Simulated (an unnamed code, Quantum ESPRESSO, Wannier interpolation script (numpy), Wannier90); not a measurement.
# 1T WS2 monolayer: spin Hall conductivity from Wannier functions

Aim: the intrinsic spin Hall conductivity of 1T WS2 monolayer and its change with filling.

Program: the unnamed code. Level of theory: PBE, plane waves, spinors with spin–orbit coupling; Wannier interpolation. Results are calculated unless marked as measured.

### 1. Starting point

The cell holds 3 atoms: 1 W and 2 S. Its edges and angles: a = 3.663 Å, b = 3.663 Å, c = 16.080 Å, α = 90.0°, β = 90.0°, γ = 120.0°. own sheet built from covalent radii, 13 A of vacuum; start for a relaxation. Vacuum lies along c.

 

### 2. Coarse relaxation

The built sheet is only a guess, so atoms and in-plane cell are relaxed first, cheaply: no spin–orbit coupling and a coarse mesh. The height of the cell is held.

The input, input.yaml:

```yaml
crystal:
  lattice:
    - [3.66324, 0.0, 0.0]
    - [-1.83162, 3.172459, 0.0]
    - [0.0, 0.0, 16.08]
  atoms:
    - { symbol: W, position: [0.0, 0.0, 0.5] }
    - { symbol: S, position: [0.33333333, 0.66666667, 0.59580923] }
    - { symbol: S, position: [0.66666667, 0.33333333, 0.40419077] }
kpoints:
  mp_grid: { grid: [5, 5, 1] }
scf:
  occupations: { method: fermi_dirac, width: 0.05 }
  max_iter: 100
hamiltonian:
  xc: pbe
relax:
  adjacent_minimum: "off"
  f_tol: 0.05
  max_steps: 40
  cell: { fix: [c, alpha, beta] }
```

Command:

```
> dft run input.yaml --threads 4 --pin off --max-ram 10240MiB --backend cpu --events-out ev --progress --plain --runs-dir out
```

Numbers of over 12 decimals in the logs are rounded to 6 here.

Output:

```text
Engine: dft, x86_64-unknown-linux-gnu
Pseudopotentials: kind: paw
Pseudopotential: W, paw, valence charge 14, recommended cutoff 420 eV (normal), W.paw
Pseudopotential: S, paw, valence charge 6, recommended cutoff 420 eV (normal), S.paw
Functional definition: PBE
  parameter kappa = 0.804
  parameter beta = 0.066725
  exchange = pbe_x(kappa = kappa, mu = beta*pi^2/3)
[...]
F+E_penalty+E_count = -12190.51633389 eV   max|allowed force component| = 2.776e-3 eV/Å   (the final SCF, on the basis selected at the relaxed cell)
  cell:  # Å, volume = 146.3690 Å³
    - [3.242023, 0, 0]
    - [-1.621012, 2.807675, 0]
    - [0, 0, 16.08]
  atoms:
    - { symbol: W, position: [0, 0, 0.500000] }
    - { symbol: S, position: [0.333333, 0.666667, 0.596476] }
    - { symbol: S, position: [0.666667, 0.333333, 0.403524] }
[key lines of the parts left out:]
SCF converged after 7 iterations
Free energy (F): -12190.516334 eV
Fermi energy:    0.942890 eV
P = ⅓ Tr σ = -0.0066 GPa (-0.066 kbar)
```

Elapsed: 15 s, on 4 threads of Intel Xeon at 2.70GHz, shared host; peak memory 0.45 GiB.

Relaxation path:

```csv
step,energy less that of the first step (eV),largest force component (eV/Å),pressure (GPa),volume (Å³)
1,0.0000,2.1467,-7.47,186.87
2,-0.8336,0.6686,-1.55,174.22
3,-1.1964,0.3438,-0.55,157.34
4,-1.2822,0.0361,0.13,145.07
5,-1.2834,0.0078,-0.04,146.76
6,-1.2836,0.0033,0.00,146.37
7*,-1.2822,0.0028,-0.01,146.37
```

Relaxation steps marked * repeat the geometry before them on a plane-wave basis chosen anew for their cell, so energy and pressure can jump there.

The run keeps the 12 symmetry operations that it works with, so distortions that break them were not tested.

```csv
cell as run,before,after,change
a (Å),3.663,3.242,-11.5 %
b (Å),3.663,3.242,-11.5 %
```

The atoms that moved most (Å, along periodic axes as changes of fractional coordinates times the final cell, across vacuum about the mean position):

```csv
atom,dx,dy,dz,length
S2,0.000,0.000,0.011,0.011
S3,0.000,0.000,-0.011,0.011
```

Final coordinates:

```xyz
3
Lattice="3.2420 0.0000 0.0000 -1.6210 2.8077 0.0000 0.0000 0.0000 16.0800" Properties=species:S:1:pos:R:3
W     0.0000    0.0000    8.0400
S     0.0000    1.8718    9.5913
S     1.6210    0.9359    6.4887
```

### 3. Relaxation

A finer mesh and a tighter force limit carry the relaxation on; a new start also renews the basis for the changed cell.

The input, input.yaml:

```yaml
crystal:
  lattice:
    - [3.2420234256, 0.0, 0.0]
    - [-1.6210117128, 2.8076746462, 0.0]
    - [0.0, 0.0, 16.08]
  atoms:
    - { symbol: W, position: [0.0, 0.0, 0.5] }
    - { symbol: S, position: [0.3333333333, 0.6666666667, 0.5964760051] }
    - { symbol: S, position: [0.6666666667, 0.3333333333, 0.4035239949] }
kpoints:
  mp_grid: { grid: [8, 8, 1] }
scf:
  occupations: { method: fermi_dirac, width: 0.05 }
  max_iter: 100
hamiltonian:
  xc: pbe
relax:
  adjacent_minimum: "off"
  f_tol: 0.01
  max_steps: 60
  cell: { fix: [c, alpha, beta] }
```

Output:

```text
[...]
Crystal: 3 atoms, lattice volume = 146.369 Å³
Basis set: ecut = 420 eV, 2921 PW (Γ), exchange–correlation on 48×48×216 points (8 copies of the dense FFT grid, shifted against one another)
Bands: 17, of which v1, the nominal top of the filled ones, is band 13 counted from 1 (12 counted from 0)
Symmetry: 12 space group operations
[...]
k-points: 10 of 64
[...]
0.000000      -0.000000       0.008738
  P = ⅓ Tr σ = 0.0065 GPa (0.065 kbar)
--- Relaxed structure (3 steps of the walk, 3 accepted, 1 SCFs on fresh bases) ---
[...]
cell:  # Å, volume = 143.6979 Å³
    - [3.212305, 0.0, 0]
    - [-1.606153, 2.781938, 0]
    - [0, 0, 16.08]
  atoms:
    - { symbol: W, position: [0, 0, 0.5] }
    - { symbol: S, position: [0.333333, 0.666667, 0.597977] }
    - { symbol: S, position: [0.666667, 0.333333, 0.402023] }
[key lines of the parts left out:]
SCF converged after 5 iterations
Free energy (F): -12190.531012 eV
Fermi energy:    1.412396 eV
```

Elapsed: 3.6 s, on 4 threads; peak memory 0.43 GiB; 10 s of CPU time.

Relaxation path:

```csv
step,energy less that of the first step (eV),largest force component (eV/Å),pressure (GPa),volume (Å³)
1,0.0000,0.1187,-0.06,146.37
2,-0.0055,0.0391,-0.07,143.48
3,-0.0056,0.0023,0.01,143.70
4*,-0.0054,0.0025,0.01,143.70
```

Relaxation steps marked * repeat the geometry before them on a plane-wave basis chosen anew for their cell, so energy and pressure can jump there.

The run keeps the 12 symmetry operations that it works with, so distortions that break them were not tested.

```csv
cell as run,before,after,change
a (Å),3.242,3.212,-0.9 %
b (Å),3.242,3.212,-0.9 %
```

The atoms that moved most (Å, along periodic axes as changes of fractional coordinates times the final cell, across vacuum about the mean position):

```csv
atom,dx,dy,dz,length
S2,0.000,0.000,0.024,0.024
S3,0.000,0.000,-0.024,0.024
```

The relaxed structure:

```cif
data_structure
_symmetry_space_group_name_H-M 'P 1'
_symmetry_Int_Tables_number 1
_cell_length_a 3.2123
_cell_length_b 3.2123
_cell_length_c 16.0800
_cell_angle_alpha 90.000
_cell_angle_beta 90.000
_cell_angle_gamma 120.000
_cell_volume 143.70
loop_
_atom_site_label
_atom_site_type_symbol
_atom_site_fract_x
_atom_site_fract_y
_atom_site_fract_z
_atom_site_occupancy
W1 W 0.00000 0.00000 0.50000 1
S2 S 0.33333 0.66667 0.59798 1
S3 S 0.66667 0.33333 0.40202 1
```

### 4. Self-consistent run

Without spin–orbit coupling the spin Hall conductivity of a non-magnetic crystal vanishes, so the run uses two-component states. It also sets the energy scale for the windows of the Wannier step. A path through the zone is solved too, as a test for the model.

The input, input.yaml:

```yaml
crystal:
  lattice:
    - [3.2123053783, 0.0, 0.0]
    - [-1.6061526891, 2.7819380623, 0.0]
    - [0.0, 0.0, 16.08]
  atoms:
    - { symbol: W, position: [0.0, 0.0, 0.5] }
    - { symbol: S, position: [0.3333333333, 0.6666666667, 0.5979773239] }
    - { symbol: S, position: [0.6666666667, 0.3333333333, 0.4020226761] }
kpoints:
  mp_grid: { grid: [8, 8, 1] }
  band_path:
    path:
      - [0.0, 0.0, 0.0]
      - [0.5, 0.0, 0.0]
      - [0.3333333333, 0.3333333333, 0.0]
      - [0.0, 0.0, 0.0]
    npoints: 15
scf:
  occupations: { method: fermi_dirac, width: 0.05 }
  n_extra_bands: 12
  max_iter: 120
hamiltonian:
  xc: pbe
magnetization:
  noncollinear: true
  spin_orbit: true
output:
  write_bands: true
  eigenvalues: true
checkpoint:
  write: ck
```

Output:

```text
[...]
non-collinear run that drives no moment, with spin-orbit: no starting moment large enough to seed its density (crystal.atoms[].spin), no starting occupations that ask for one, no magnetisation constraint and no magnetic field, so the semilocal B_xc is pinned to zero
Crystal: 3 atoms, lattice volume = 143.698 Å³
Basis set: ecut = 420 eV, 2849 PW (Γ)
Bands: 38, of which v1, the nominal top of the filled ones, is band 26 counted from 1 (25 counted from 0)
Symmetry: 12 space group operations + 12 with time reversal
[...]
k-points: 10 of 64
Projection manifold: j_resolved (fully-relativistic pseudo-atomic orbitals)
[...]
SCF iter   1: F=—  HF=-12215.564824 eV  |F-HF|=—  |Δ(HF+E_count)|=         —  Δρ=2.90e-2  dr2=1.45e0  dr2_m=0.00e0 (ungated)  ethr=3.10e-3  |M|=0.00e0 ∫|m|=0.00e0 μB  |m|>n=0.0e0 m-floor=0.0e0 τ_xc=0.0e0  β_m=1.00  ⟨swp⟩=10.9  Hψ=1248  notcnv=0  defer=18
[...]
spin=Noncollinear: LDOS preconditioning applied to the charge; magnetization (m_x, m_y, m_z) channels mix plain (no charge-response kernel on spin).
SCF iter   2: F=—  HF=-12215.229229 eV  |F-HF|=—  |Δ(HF+E_count)|=   3.36e-1  Δρ=1.29e-2  dr2=4.52e-1  dr2_m=0.00e0 (ungated)  ethr=3.10e-3  |M|=0.00e0 ∫|m|=0.00e0 μB  |m|>n=0.0e0 m-floor=0.0e0 τ_xc=0.0e0  β_m=0.90  ⟨swp⟩=3.6  Hψ=450  notcnv=0  defer=52
[...]
SCF iter   7: F=-12215.157416 eV  HF=-12215.157416 eV  |F-HF|=3.91e-8  |Δ(HF+E_count)|=   6.54e-7  Δρ=7.38e-6  dr2=6.86e-8  dr2_m=0.00e0 (ungated)  ethr=3.85e-10  |M|=0.00e0 ∫|m|=0.00e0 μB  |m|>n=0.0e0 m-floor=0.0e0 τ_xc=0.0e0  ⟨swp⟩=14.8  Hψ=1010  notcnv=0
SCF 1 converged in 7 iterations: F = -12215.157416 eV  dr2 = 6.86e-8
[...]
NSCF: frozen V_eff on 46 k-points
SCF converged after 7 iterations
Magnetization: |M| = 0.0000 μB,  M = (+0.0000, +0.0000, +0.0000) μB
Absolute magnetization: 0.0000 μB (∫|m|)
  site 0: m = (+0.0000, +0.0000, +0.0000) μB, |m| = 0.0000 μB  (R = 1.00 Å)
  site 1: m = (+0.0000, +0.0000, +0.0000) μB, |m| = 0.0000 μB  (R = 1.00 Å)
  site 2: m = (+0.0000, +0.0000, +0.0000) μB, |m| = 0.0000 μB  (R = 1.00 Å)
Free energy (F): -12215.157416 eV
[...]
Internal energy: -12215.142588 eV  (E = F + TS)
E sigma→0 (E₀):  -12215.150002 eV
Entropy (-TS):   -0.014828 eV (-4.943 meV/atom)
Fermi energy:    1.381682 eV
[...]
--- Band table (eV; the first three rows and the last of 10) ---
  k-point 0: bands = [... 22 lower, 0.5881, 0.5881, 0.7270, 0.7270, 0.7991, 0.7991, 0.8584, 0.8584, ... 8 higher]
  k-point 1: bands = [... 22 lower, -0.3412, -0.3412, 0.4222, 0.4222, 1.5055, 1.5055, 1.7459, 1.7459, ... 8 higher]
  k-point 2: bands = [... 22 lower, -0.8213, -0.8213, -0.1406, -0.1406, 2.0242, 2.0242, 2.3534, 2.3534, ... 8 higher]
  k-point 9: bands = [... 22 lower, -2.2760, -2.2760, 1.2991, 1.2991, 2.3506, 2.3506, 2.7522, 2.7522, ... 8 higher]
```

Run time: 13 s. Hardware: 4 threads; peak memory 0.74 GiB; 49 s of CPU time.

In the SCF lines HF is the Harris–Foulkes energy and dr2 the Hartree energy of the density residual, in eV; the loop may stop once dr2 is under the threshold and the program's other checks hold. Hψ counts applications of the Hamiltonian.

This step gave:

- Fermi energy: 1.382 eV

The run, held to time reversal, converged; its Fermi energy lies at 1.38 eV on this program's zero.

### 5. Topological invariants

The run restarts from the converged density, follows the filled states over planes of the zone, and reads parities where the symmetry of the state allows it.

input.yaml, the sections that differ from step 4:

```yaml
kpoints:
  mp_grid: { grid: [8, 8, 1] }
checkpoint:
  read: ck
output:
  topological_invariants: true
# crystal, scf, hamiltonian, magnetization: as in step 4
```

Output:

```text
[...]
Crystal: 3 atoms, lattice volume = 143.698 Å³
Basis set: ecut = 420 eV, 2849 PW (Γ)
Bands: 38, of which v1, the nominal top of the filled ones, is band 26 counted from 1 (25 counted from 0)
Symmetry: 12 space group operations + 12 with time reversal
[...]
k-points: 10 of 64
[...]
--- Topological invariants of the lowest 26 bands, as many as the electrons (of this functional, at the state reached) ---
  two sampled axes: the sheet's index is ν = 1
  bands 26 and 27 are separated throughout the plane, as estimated from the states at the SCF's k-points
  smallest direct gap kept (no minimum is searched for): 0.0381 eV, known to 3.2e-4 eV, at k = (0.0078, 0.9922, 0.0000) in reciprocal vectors
  plane       ν
  k3 = 0      1
[key lines of the parts left out:]
Converged-ψ floor refinement (derivative, response, wavefunction or occupation consumer): ⟨swp⟩=7.3  Hψ=1784  notcnv=0
SCF converged after 3 iterations
Magnetization: |M| = 0.0000 μB,  M = (+0.0000, +0.0000, +0.0000) μB
Free energy (F): -12215.157416 eV
Fermi energy:    1.381579 eV
```

Wall time 19 s (4 threads); peak memory 0.87 GiB.

Planes of the zone:

```csv
normal,place,result
b3,centre,ν = 1
```

Odd-parity filled bands at the time-reversal-invariant points:

```csv
k,odd bands
"(0.0, 0.0, 0.0)",12
"(0.0, 0.5, 0.0)",14
"(0.5, 0.0, 0.0)",14
"(0.5, 0.5, 0.0)",14
```

The Z₂ index is 1: the filled bands are those of a quantum spin Hall system, with protected edge states across the direct gap. But these bands overlap the next ones in energy by 0.54 eV, so the system conducts: the index belongs to the lowest 26 bands, and no quantised response follows.

### 6. The Wannier set

Hall sums need up to millions of k-points, far too many to solve directly. Wannier functions carry the Hamiltonian from a coarse mesh to any point. States in the frozen window are kept exactly on the mesh, and the wide outer window gives the s and p orbitals states to project on.

Trial orbitals: W 6s, W 5d, S 3s and S 3p (28 spinor functions). The windows are counted from the Fermi energy of the run before: outer to 11.4 eV above it, frozen to 3.0 eV.

Edit input.yaml of step 5 so:

```diff
@@ -23,2 +23,10 @@
 output:
-  topological_invariants: true
+  wannier:
+    kmesh: [5, 5, 1]
+    projections:
+      - { species: W, l: s, shell: 6 }
+      - { species: W, l: d, shell: 5 }
+      - { species: S, l: s, shell: 3 }
+      - { species: S, l: p, shell: 3 }
+    seedname: w
+    disentanglement: { window: [-14.2, 12.76], frozen_window: [-14.2, 4.38] }
```

Output:

```text
[...]
Crystal: 3 atoms, lattice volume = 143.698 Å³
Basis set: ecut = 420 eV, 2849 PW (Γ)
Bands: 38, of which v1, the nominal top of the filled ones, is band 26 counted from 1 (25 counted from 0)
Symmetry: 12 space group operations + 12 with time reversal
[...]
k-points: 10 of 64
Projection manifold: j_resolved (fully-relativistic pseudo-atomic orbitals)
[...]
SCF iter   3: F=-12215.157416 eV  HF=-12215.157416 eV  |F-HF|=6.77e-10  |Δ(HF+E_count)|=   1.55e-9  Δρ=7.97e-7  dr2=1.44e-9  dr2_m=0.00e0 (ungated)  ethr=4.80e-11  |M|=0.00e0 ∫|m|=0.00e0 μB  |m|>n=0.0e0 m-floor=0.0e0 τ_xc=0.0e0  ⟨swp⟩=1.0  Hψ=556  notcnv=0
SCF 1 converged in 3 iterations: F = -12215.157416 eV  dr2 = 1.44e-9
[...]
WARN: eigensolver did not converge (k=0): 4 band(s) unlocked after 20 sweeps at ethr=1.34e-12 eV (storage-precision floor; scheduled 1.00e-12 eV) (lowest unlocked band 34, counted from 0; max residual 6.71e-4 eV among the unlocked bands, 6.71e-4 eV over every band; other slots of this pass that fall short are told together in one closing line; warning suppressed until the next SCF loop or pass starts)
WARN: eigensolver did not converge in 7 slots of this pass, the one above among them; of largest residual over every band (k=4): 4 band(s) unlocked (lowest unlocked band 34, counted from 0; max residual 1.35e-3 eV among the unlocked bands, 1.35e-3 eV over every band); of lowest unlocked band (k=0): band 34
the Wannier pass solved 7 of the 25 points of its mesh, and has the states at the others by symmetry: states obtained by the crystal's operations at points that were solved too leave a residual of 3.18e-13 eV (read by the count's bands and the next), within 1.11e-5 eV
[...]
SCF converged after 3 iterations
Magnetization: |M| = 0.0000 μB,  M = (+0.0000, +0.0000, +0.0000) μB
Absolute magnetization: 0.0000 μB (∫|m|)
  site 0: m = (+0.0000, +0.0000, +0.0000) μB, |m| = 0.0000 μB  (R = 1.00 Å)
  site 1: m = (+0.0000, +0.0000, +0.0000) μB, |m| = 0.0000 μB  (R = 1.00 Å)
  site 2: m = (+0.0000, +0.0000, +0.0000) μB, |m| = 0.0000 μB  (R = 1.00 Å)
Free energy (F): -12215.157416 eV
[...]
Internal energy: -12215.142587 eV  (E = F + TS)
E sigma→0 (E₀):  -12215.150001 eV
Entropy (-TS):   -0.014829 eV (-4.943 meV/atom)
Fermi energy:    1.381579 eV
[...]
--- Band table (eV; the first three rows and the last of 10) ---
  k-point 0: bands = [... 22 lower, 0.5880, 0.5880, 0.7269, 0.7269, 0.7991, 0.7991, 0.8582, 0.8582, ... 8 higher]
  k-point 1: bands = [... 22 lower, -0.3413, -0.3413, 0.4222, 0.4222, 1.5054, 1.5054, 1.7458, 1.7458, ... 8 higher]
  k-point 2: bands = [... 22 lower, -0.8214, -0.8214, -0.1406, -0.1406, 2.0241, 2.0241, 2.3533, 2.3533, ... 8 higher]
  k-point 9: bands = [... 22 lower, -2.2761, -2.2761, 1.2990, 1.2990, 2.3505, 2.3505, 2.7521, 2.7521, ... 8 higher]
```

Wall time 15 s (4 threads); peak memory 0.72 GiB; 52 s of CPU time.

The run warns that some states missed the solver's threshold; the test on the path below shows whether that reached the model.

The run wrote the overlaps, projections and energies for the next step.

(Part 1 of 2 ends here.)

[Logs and program files are shortened in this print: banners, set-up blocks, solver, clock and traceback lines can be left out without a mark of their own.]

[Logs are printed without paths, hosts, clocks, repeated set-up lines and the standing remarks that a program may print on its own settings, such as how far it seeks lower states.]

[Hosts, paths, dates, database ids (printed as entryN), source tags and the programs' standing remarks are cut or masked in the printed files.]

[Where a cell is said to come from a database of computed structures, the database is the Materials Project.]

[Lattice constants of own cells that a recipe calls measured were typed without a cited source.]

[This study's Quantum ESPRESSO runs used version 7.5.]
